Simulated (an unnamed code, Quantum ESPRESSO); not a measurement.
# Si chain with one bond drawn out by 0.6 Å: convergence of pwcond's basis, part 3 of 5

Wanted: accuracy for the layer-matching basis. The junction: Si chain with one bond drawn out by 0.6 Å.

Quantum ESPRESSO 7.5; plane-wave DFT, PBE, GBRV ultrasoft pseudopotentials; cross-check by the unnamed code with PAW datasets.

So far. Step 2 (SCF with pw.x): The run needed 24 iterations to bring the estimated error under 1e-07 Ry; the largest force on any atom, held or free, is 0.60 eV/Å.

## 4. The open system: ewind 6 Ry, epsproj 1e-07, nz1 11

Level of this step: transmission by pwcond, lead and junction from one cell; plane-wave DFT, PBE, GBRV ultrasoft pseudopotentials (Quantum ESPRESSO).

prefixt takes both regions from one run: the lead from 0 to bdl, the scattering region from bdl to bds (units of alat). ikind = 1 puts the same lead on both sides. The program's T_tot counts both spins in a run without spin; the tables below give T per spin.

Input file w6_p1e-07_n11.in:

```
&inputcond
  outdir = './out'
  prefixt = 'scf'
  tran_file = 'w6_p1e-07_n11.dat'
  bdl = 0.5866666667
  bds = 3.0133333333
  ikind = 1
  ewind = 6.0
  epsproj = 1e-07
  nz1 = 11
  energy0 = 2.0
  denergy = -0.1
/
1
  0.00000000 0.00000000 1.00000000
41
```

Started as:

```
> OMP_NUM_THREADS=1 mpirun -n 4 pwcond.x -in w6_p1e-07_n11.in > w6_p1e-07_n11.out
```

Log:

```text
[banner, memory and clock lines left out]
Program PWCOND v.7.5 starts

          URL

     ./out/scf.save/

     IMPORTANT: XC functional enforced from input :
     Exchange-correlation= PBE
                           (   1   4   3   4   0   0   0)
     Any further DFT definition will be discarded
     Please, verify this is what you really want

     negative rho (up, down):  4.633E-05 0.000E+00
     Reading collected, re-writing distributed wavefunctions

===== INPUT FILE containing all the regions =====

     GEOMETRY:

     lattice parameter (alat)  =      14.1729  a.u.
     the volume                =    8578.8202 (a.u.)^3
     the cross section         =     200.8724 (a.u.)^2
     l of the unit cell        =       3.0133 (alat)
     number of atoms/cell      =           10
     number of atomic types    =            1

     crystal axes: (cart. coord. in units of alat)
               a(1) = (  1.0000  0.0000  0.0000 )
               a(2) = (  0.0000  1.0000  0.0000 )
               a(3) = (  0.0000  0.0000  3.0133 )

   Cartesian axes

     site n.     atom                  positions (alat units)
          1        Si     tau(  1)=(  0.5000  0.5000  3.0133  )
          2        Si     tau(  2)=(  0.5000  0.5000  0.2933  )
          3        Si     tau(  3)=(  0.5000  0.5000  0.5867  )
          4        Si     tau(  4)=(  0.5000  0.5000  0.8800  )
          5        Si     tau(  5)=(  0.5000  0.5000  1.1733  )
          6        Si     tau(  6)=(  0.5000  0.5000  1.5467  )
          7        Si     tau(  7)=(  0.5000  0.5000  1.8400  )
          8        Si     tau(  8)=(  0.5000  0.5000  2.1333  )
          9        Si     tau(  9)=(  0.5000  0.5000  2.4267  )
         10        Si     tau( 10)=(  0.5000  0.5000  2.7200  )

     nr1s                      =           54
     nr2s                      =           54
     nr3s                      =          160
     nr1sx                     =           54
     nr2sx                     =           54
     nr3sx                     =          160
     nr1                       =           60
     nr2                       =           60
     nr3                       =          180
     nr1x                      =           60
     nr2x                      =           60
     nr3x                      =          180

 _______________________________
  Radii of nonlocal spheres:

     type       ibeta     ang. mom.          radius (alat units)
       Si         1         0                    0.1216
       Si         2         0                    0.1216
       Si         3         1                    0.1216
       Si         4         1                    0.1216
       Si         5         2                    0.1216
       Si         6         2                    0.1216
----- General information -----

--- T calc. with identical leads (ikind=1) ---

     nrx                       =           54
     nry                       =           54
     nz1                       =           11

     energy0               =         2.0E+00
     denergy               =        -1.0E-01
     nenergy               =         41
     ecut2d                =         3.4E+01
     ewind                 =         6.0E+00
     epsproj               =         1.0E-07

     number of k_|| points=    1
                       cryst. coord.
        k(    1) = (   0.0000000   0.0000000), wk =   1.0000000
----- Information about left/right lead -----

     nocros                   =           18
     noins                    =           18
     norb                     =           54
     norbf                    =          162
     nrz                      =           31

      iorb      type   ibeta   ang. mom.   m       position (alat)
        1        1       1        0        1   taunew(   1)=(  0.5000  0.5000  0.0000)
        2        1       2        0        1   taunew(   2)=(  0.5000  0.5000  0.0000)
        3        1       3        1        1   taunew(   3)=(  0.5000  0.5000  0.0000)
        4        1       3        1        2   taunew(   4)=(  0.5000  0.5000  0.0000)
        5        1       3        1        3   taunew(   5)=(  0.5000  0.5000  0.0000)
        6        1       4        1        1   taunew(   6)=(  0.5000  0.5000  0.0000)
        7        1       4        1        2   taunew(   7)=(  0.5000  0.5000  0.0000)
        8        1       4        1        3   taunew(   8)=(  0.5000  0.5000  0.0000)
        9        1       5        2        1   taunew(   9)=(  0.5000  0.5000  0.0000)
       10        1       5        2        2   taunew(  10)=(  0.5000  0.5000  0.0000)
       11        1       5        2        3   taunew(  11)=(  0.5000  0.5000  0.0000)
       12        1       5        2        4   taunew(  12)=(  0.5000  0.5000  0.0000)
       13        1       5        2        5   taunew(  13)=(  0.5000  0.5000  0.0000)
       14        1       6        2        1   taunew(  14)=(  0.5000  0.5000  0.0000)
       15        1       6        2        2   taunew(  15)=(  0.5000  0.5000  0.0000)
       16        1       6        2        3   taunew(  16)=(  0.5000  0.5000  0.0000)
       17        1       6        2        4   taunew(  17)=(  0.5000  0.5000  0.0000)
       18        1       6        2        5   taunew(  18)=(  0.5000  0.5000  0.0000)
       19        1       1        0        1   taunew(  19)=(  0.5000  0.5000  0.2933)
       20        1       2        0        1   taunew(  20)=(  0.5000  0.5000  0.2933)
       21        1       3        1        1   taunew(  21)=(  0.5000  0.5000  0.2933)
       22        1       3        1        2   taunew(  22)=(  0.5000  0.5000  0.2933)
       23        1       3        1        3   taunew(  23)=(  0.5000  0.5000  0.2933)
       24        1       4        1        1   taunew(  24)=(  0.5000  0.5000  0.2933)
       25        1       4        1        2   taunew(  25)=(  0.5000  0.5000  0.2933)
       26        1       4        1        3   taunew(  26)=(  0.5000  0.5000  0.2933)
       27        1       5        2        1   taunew(  27)=(  0.5000  0.5000  0.2933)
       28        1       5        2        2   taunew(  28)=(  0.5000  0.5000  0.2933)
       29        1       5        2        3   taunew(  29)=(  0.5000  0.5000  0.2933)
       30        1       5        2        4   taunew(  30)=(  0.5000  0.5000  0.2933)
       31        1       5        2        5   taunew(  31)=(  0.5000  0.5000  0.2933)
       32        1       6        2        1   taunew(  32)=(  0.5000  0.5000  0.2933)
       33        1       6        2        2   taunew(  33)=(  0.5000  0.5000  0.2933)
       34        1       6        2        3   taunew(  34)=(  0.5000  0.5000  0.2933)
[...]
141        1       6        2        2   taunew( 141)=(  0.5000  0.5000  2.1333)
      142        1       6        2        3   taunew( 142)=(  0.5000  0.5000  2.1333)
      143        1       6        2        4   taunew( 143)=(  0.5000  0.5000  2.1333)
      144        1       6        2        5   taunew( 144)=(  0.5000  0.5000  2.1333)
      145        1       1        0        1   taunew( 145)=(  0.5000  0.5000  2.4267)
      146        1       2        0        1   taunew( 146)=(  0.5000  0.5000  2.4267)
      147        1       3        1        1   taunew( 147)=(  0.5000  0.5000  2.4267)
      148        1       3        1        2   taunew( 148)=(  0.5000  0.5000  2.4267)
      149        1       3        1        3   taunew( 149)=(  0.5000  0.5000  2.4267)
      150        1       4        1        1   taunew( 150)=(  0.5000  0.5000  2.4267)
      151        1       4        1        2   taunew( 151)=(  0.5000  0.5000  2.4267)
      152        1       4        1        3   taunew( 152)=(  0.5000  0.5000  2.4267)
      153        1       5        2        1   taunew( 153)=(  0.5000  0.5000  2.4267)
      154        1       5        2        2   taunew( 154)=(  0.5000  0.5000  2.4267)
      155        1       5        2        3   taunew( 155)=(  0.5000  0.5000  2.4267)
      156        1       5        2        4   taunew( 156)=(  0.5000  0.5000  2.4267)
      157        1       5        2        5   taunew( 157)=(  0.5000  0.5000  2.4267)
      158        1       6        2        1   taunew( 158)=(  0.5000  0.5000  2.4267)
      159        1       6        2        2   taunew( 159)=(  0.5000  0.5000  2.4267)
      160        1       6        2        3   taunew( 160)=(  0.5000  0.5000  2.4267)
      161        1       6        2        4   taunew( 161)=(  0.5000  0.5000  2.4267)
      162        1       6        2        5   taunew( 162)=(  0.5000  0.5000  2.4267)
 ngper, shell number =          545          70
 ngper, n2d =          545         287
---  E-Ef =    2.0000000  k =    0.0000000   0.0000000
---  ie =          1  ik =          1
 Nchannels of the left tip =            3
 Right moving states:
   k1(2pi/a)   k2(2pi/a)   E-Ef (eV)
   0.2683438   0.0000129   2.0000000
  -0.3132086   0.0000082   2.0000000
  -0.3132086   0.0000082   2.0000000
 Left moving states:
   k1(2pi/a)   k2(2pi/a)   E-Ef (eV)
  -0.2683438   0.0000129   2.0000000
   0.3132086   0.0000082   2.0000000
   0.3132086   0.0000082   2.0000000

 to transmit
 Band j to band i transmissions and reflections:
    j         i     |T_ij|^2    |R_ij|^2

    1 -->     1     0.68931     0.31069
    1 -->     2     0.00000     0.00000
    1 -->     3     0.00000     0.00000
   Total T_j, R_j =    0.68931  0.31069

    2 -->     1     0.00000     0.00000
    2 -->     2     0.63603     0.36201
    2 -->     3     0.00000     0.00196
   Total T_j, R_j =    0.63603  0.36397

    3 -->     1     0.00000     0.00000
    3 -->     2     0.00000     0.00196
    3 -->     3     0.63603     0.36201
   Total T_j, R_j =    0.63603  0.36397

E-Ef(ev), T(x2 spins) =    2.0000000   3.9227443
---  E-Ef =    1.9000000  k =    0.0000000   0.0000000
---  ie =          2  ik =          1
 Nchannels of the left tip =            3
 Right moving states:
   k1(2pi/a)   k2(2pi/a)   E-Ef (eV)
   0.2616040   0.0000129   1.9000000
  -0.3237242   0.0000082   1.9000000
  -0.3237242   0.0000082   1.9000000
 Left moving states:
   k1(2pi/a)   k2(2pi/a)   E-Ef (eV)
  -0.2616040   0.0000129   1.9000000
   0.3237242   0.0000082   1.9000000
   0.3237242   0.0000082   1.9000000

 to transmit
 Band j to band i transmissions and reflections:
    j         i     |T_ij|^2    |R_ij|^2

    1 -->     1     0.68597     0.31403
    1 -->     2     0.00000     0.00000
    1 -->     3     0.00000     0.00000
   Total T_j, R_j =    0.68597  0.31403

    2 -->     1     0.00000     0.00000
    2 -->     2     0.63102     0.36658
    2 -->     3     0.00000     0.00239
   Total T_j, R_j =    0.63102  0.36898

    3 -->     1     0.00000     0.00000
    3 -->     2     0.00000     0.00239
    3 -->     3     0.63102     0.36658
   Total T_j, R_j =    0.63102  0.36898

E-Ef(ev), T(x2 spins) =    1.9000000   3.8960170
---  E-Ef =    1.8000000  k =    0.0000000   0.0000000
---  ie =          3  ik =          1
 Nchannels of the left tip =            3
 Right moving states:
   k1(2pi/a)   k2(2pi/a)   E-Ef (eV)
   0.2548438   0.0000129   1.8000000
  -0.3343926   0.0000081   1.8000000
  -0.3343926   0.0000081   1.8000000
 Left moving states:
   k1(2pi/a)   k2(2pi/a)   E-Ef (eV)
  -0.2548438   0.0000129   1.8000000
   0.3343926   0.0000081   1.8000000
   0.3343926   0.0000081   1.8000000

 to transmit
 Band j to band i transmissions and reflections:
    j         i     |T_ij|^2    |R_ij|^2

    1 -->     1     0.68248     0.31752
    1 -->     2     0.00000     0.00000
    1 -->     3     0.00000     0.00000
   Total T_j, R_j =    0.68248  0.31752

    2 -->     1     0.00000     0.00000
    2 -->     2     0.62509     0.37199
    2 -->     3     0.00000     0.00292
   Total T_j, R_j =    0.62509  0.37491

    3 -->     1     0.00000     0.00000
    3 -->     2     0.00000     0.00292
    3 -->     3     0.62509     0.37199
   Total T_j, R_j =    0.62509  0.37491

E-Ef(ev), T(x2 spins) =    1.8000000   3.8653112
[... further energies and points left out ...]
---  E-Ef =   -1.8000000  k =    0.0000000   0.0000000
---  ie =         39  ik =          1
 Nchannels of the left tip =            0
 Right moving states:
   k1(2pi/a)   k2(2pi/a)   E-Ef (eV)
 Left moving states:
   k1(2pi/a)   k2(2pi/a)   E-Ef (eV)

 to transmit
          E-Ef(ev), T =   -1.8000000   0.0000000
---  E-Ef =   -1.9000000  k =    0.0000000   0.0000000
---  ie =         40  ik =          1
 Nchannels of the left tip =            0
 Right moving states:
   k1(2pi/a)   k2(2pi/a)   E-Ef (eV)
 Left moving states:
   k1(2pi/a)   k2(2pi/a)   E-Ef (eV)

 to transmit
          E-Ef(ev), T =   -1.9000000   0.0000000
---  E-Ef =   -2.0000000  k =    0.0000000   0.0000000
---  ie =         41  ik =          1
 Nchannels of the left tip =            0
 Right moving states:
   k1(2pi/a)   k2(2pi/a)   E-Ef (eV)
 Left moving states:
   k1(2pi/a)   k2(2pi/a)   E-Ef (eV)

 to transmit
          E-Ef(ev), T =   -2.0000000   0.0000000
   T_tot     2.00000      0.39227E+01
   T_tot     1.90000      0.38960E+01
   T_tot     1.80000      0.38653E+01
   T_tot     1.70000      0.38305E+01
   T_tot     1.60000      0.37922E+01
   T_tot     1.50000      0.37520E+01
   T_tot     1.40000      0.37122E+01
   T_tot     1.30000      0.36760E+01
   T_tot     1.20000      0.36466E+01
   T_tot     1.10000      0.36277E+01
   T_tot     1.00000      0.36224E+01
   T_tot     0.90000      0.36335E+01
   T_tot     0.80000      0.36625E+01
   T_tot     0.70000      0.37083E+01
   T_tot     0.60000      0.37599E+01
   T_tot     0.50000      0.36342E+01
   T_tot     0.40000      0.40600E+01
   T_tot     0.30000      0.41337E+01
   T_tot     0.20000      0.41879E+01
   T_tot     0.10000      0.41968E+01
   T_tot    -0.00000      0.41330E+01
   T_tot    -0.10000      0.39822E+01
   T_tot    -0.20000      0.37482E+01
   T_tot    -0.30000      0.34506E+01
   T_tot    -0.40000      0.31160E+01
   T_tot    -0.50000      0.27656E+01
   T_tot    -0.60000      0.24057E+01
   T_tot    -0.70000      0.20242E+01
   T_tot    -0.80000      0.15903E+01
   T_tot    -0.90000      0.10559E+01
   T_tot    -1.00000      0.66368E+00
   T_tot    -1.10000      0.44114E+00
   T_tot    -1.20000      0.25097E+00
   T_tot    -1.30000      0.62333E-01
   T_tot    -1.40000      0.00000E+00
   T_tot    -1.50000      0.00000E+00
   T_tot    -1.60000      0.00000E+00
   T_tot    -1.70000      0.00000E+00
   T_tot    -1.80000      0.00000E+00
   T_tot    -1.90000      0.00000E+00
   T_tot    -2.00000      0.00000E+00

Note: The following floating-point exceptions are signalling: IEEE_UNDERFLOW_FLAG
Note: The following floating-point exceptions are signalling: IEEE_UNDERFLOW_FLAG
Note: The following floating-point exceptions are signalling: IEEE_UNDERFLOW_FLAG
Note: The following floating-point exceptions are signalling: IEEE_UNDERFLOW_FLAG
```

This step gave:

```
transmission at the Fermi level, one spin : 2.066
conductance                               : 2.066 G₀
```

Per spin. Table of open channels by energy, zero at the Fermi level:

```
energy (eV)  open channels
      -2.00              0
      -1.90              0
      -1.80              0
      -1.70              0
      -1.60              0
      -1.50              0
      -1.40              0
      -1.20              2
      -1.10              2
      -1.00              2
      -0.90              3
      -0.80              3
      -0.70              3
      -0.60              3
      -0.50              3
      -0.40              3
      -0.30              3
      -0.20              3
      -0.10              3
       0.00              3
       0.10              3
       0.20              3
       0.30              3
       0.40              3
       0.50              3
       0.60              3
       0.70              3
       0.80              3
       0.90              3
       1.00              3
       1.10              3
       1.20              3
       1.40              3
       1.50              3
       1.60              3
       1.70              3
       1.80              3
       1.90              3
       2.00              3
```

Per spin. Table of transmission by energy, zero at the Fermi level:

```
energy (eV)  transmission
      -2.00             0
      -1.80             0
      -1.60             0
      -1.40             0
      -1.20         0.125
      -1.00         0.332
      -0.90         0.528
      -0.70          1.01
      -0.50          1.38
      -0.30          1.73
      -0.10          1.99
       0.00          2.07
       0.10          2.10
       0.30          2.07
       0.50          1.82
       0.70          1.85
       0.90          1.82
       1.00          1.81
       1.20          1.82
       1.40          1.86
       1.60          1.90
       1.80          1.93
       2.00          1.96
```

## 5. Transmission with pwcond.x: ewind 4 Ry, epsproj 1e-05, nz1 7

Input file w4_p1e-05_n7.in:

```
&inputcond
  outdir = './out'
  prefixt = 'scf'
  tran_file = 'w4_p1e-05_n7.dat'
  bdl = 0.5866666667
  bds = 3.0133333333
  ikind = 1
  ewind = 4.0
  epsproj = 1e-05
  nz1 = 7
  energy0 = 2.0
  denergy = -0.1
/
1
  0.00000000 0.00000000 1.00000000
41
```

Started as:

```
> OMP_NUM_THREADS=1 mpirun -n 4 pwcond.x -in w4_p1e-05_n7.in > w4_p1e-05_n7.out
```

Log:

```text
[banner, memory and clock lines left out]
Program PWCOND v.7.5 starts
[citation notice left out]

[...]
./out/scf.save/

[...]
negative rho (up, down):  4.633E-05 0.000E+00
     Reading collected, re-writing distributed wavefunctions

===== INPUT FILE containing all the regions =====

     GEOMETRY:

     lattice parameter (alat)  =      14.1729  a.u.
     the volume                =    8578.8202 (a.u.)^3
     the cross section         =     200.8724 (a.u.)^2
     l of the unit cell        =       3.0133 (alat)
[...]
T_tot    -0.30000      0.34493E+01
   T_tot    -0.40000      0.31145E+01
   T_tot    -0.50000      0.27638E+01
   T_tot    -0.60000      0.24035E+01
   T_tot    -0.70000      0.20213E+01
   T_tot    -0.80000      0.15867E+01
   T_tot    -0.90000      0.10511E+01
   T_tot    -1.00000      0.66300E+00
   T_tot    -1.10000      0.44062E+00
   T_tot    -1.20000      0.25050E+00
   T_tot    -1.30000      0.61911E-01
   T_tot    -1.40000      0.00000E+00
   T_tot    -1.50000      0.00000E+00
   T_tot    -1.60000      0.00000E+00
   T_tot    -1.70000      0.00000E+00
   T_tot    -1.80000      0.00000E+00
   T_tot    -1.90000      0.00000E+00
   T_tot    -2.00000      0.00000E+00

[...]
```

Per spin. The open channels by energy, zero at the Fermi level:

(Unchanged from step 4.)

Per spin. Transmission against energy, zero at the Fermi level:

```
energy (eV)  transmission
      -2.00             0
      -1.90             0
      -1.80             0
      -1.70             0
      -1.60             0
      -1.50             0
      -1.40             0
      -1.20         0.125
      -1.10         0.220
      -1.00         0.331
      -0.90         0.526
      -0.80         0.793
      -0.70          1.01
      -0.60          1.20
      -0.50          1.38
      -0.40          1.56
      -0.30          1.72
      -0.20          1.87
      -0.10          1.99
       0.00          2.07
       0.10          2.10
       0.20          2.09
       0.30          2.07
       0.40          2.03
       0.50          1.82
       0.60          1.88
       0.70          1.85
       0.80          1.83
       0.90          1.82
       1.00          1.81
       1.10          1.81
       1.20          1.82
       1.40          1.86
       1.50          1.88
       1.60          1.90
       1.70          1.92
       1.80          1.93
       1.90          1.95
       2.00          1.96
```

T at the Fermi level is 2.066 against 2.066 in the largest basis.

(Continued in part 4 of 5.)

[Logs are printed without paths, hosts, clocks, repeated set-up lines and the standing remarks that a program may print on its own settings, such as how far it seeks lower states.]

[Hosts, paths, dates, database ids (printed as entryN), source tags and the programs' standing remarks are cut or masked in the printed files.]

[Maps of the electrostatic potential energy from the unnamed code leave out the sawtooth potential of an applied field or a dipole correction, so their vacuum need not be flat; planar profiles and work functions include it.]
